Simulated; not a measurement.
# Calculated records

Some values are withheld and marked by numbers in brackets.

LiBeF3 (model cell, started as cubic perovskite with Be in the octahedra): phonons and vibrational spectra. Symmetry: Pm-3m, No. 221, cubic system. The conventional cell has a = 3.497 Å, b = 3.497 Å, c = 3.497 Å, α = 90.00°, β = 90.00°, γ = 90.00°. Li has 12 F at 2.47 Å nearest. Nearest to Be lie 6 F at 1.75 Å. F has 2 Be at 1.75 Å nearest. Farther neighbours and most contacts between anions are not listed. The calculation used DFT PBE, scalar-relativistic, plane waves, PAW; PAW set soft_1, with cutoff 420 eV, 8×8×8 k-mesh, 4×4×4 q-mesh, fixed occupations, PAW set soft 1 in one of its runs. The space group after relaxation (within 0.01 Å) is Pm-3m and the volume per atom is 8.56 Å³. The gap on the k-mesh is 7.53 eV and the highest optical mode at the zone centre (no LO-TO term) is [1]. The top of the zone-centre spectrum with the field is 705 cm⁻¹, the lowest optical zone-centre mode is -208 cm⁻¹ and the mean high-frequency dielectric constant is 2.17. The largest Born charge (third of the trace) is 2.19 e, the lowest mode on the q mesh (acoustic modes at Γ apart) is -208 cm⁻¹ and the highest frequency on the path or at a solved wavevector is 705 cm⁻¹. For “imaginary modes on the 4×4×4 q mesh” the answer is yes. It took 4 runs, 4.2 min in all on 4 threads of Arm Neoverse V1, shared host (the runs of this entry). The structure was built from a prototype and need not be the compound's stable phase. The program's warnings: vibrations at or below zero. The starting cell was built on a prototype and not taken from a measurement, so the phase need not exist. These are harmonic frequencies at zero temperature: anharmonic shifts, linewidths and thermal expansion are left out.

Q: Give the missing entries.

[1] highest optical mode at the zone centre (no LO-TO term) (LiBeF3 (model cell, started as cubic perovskite with Be in the octahedra)): 486 cm⁻¹. Without the field, the optical modes at Γ span -208 to 486 cm⁻¹ (negative means imaginary).

[Hosts, paths, dates, database ids (printed as entryN), source tags and the programs' standing remarks are cut or masked in the printed files.]
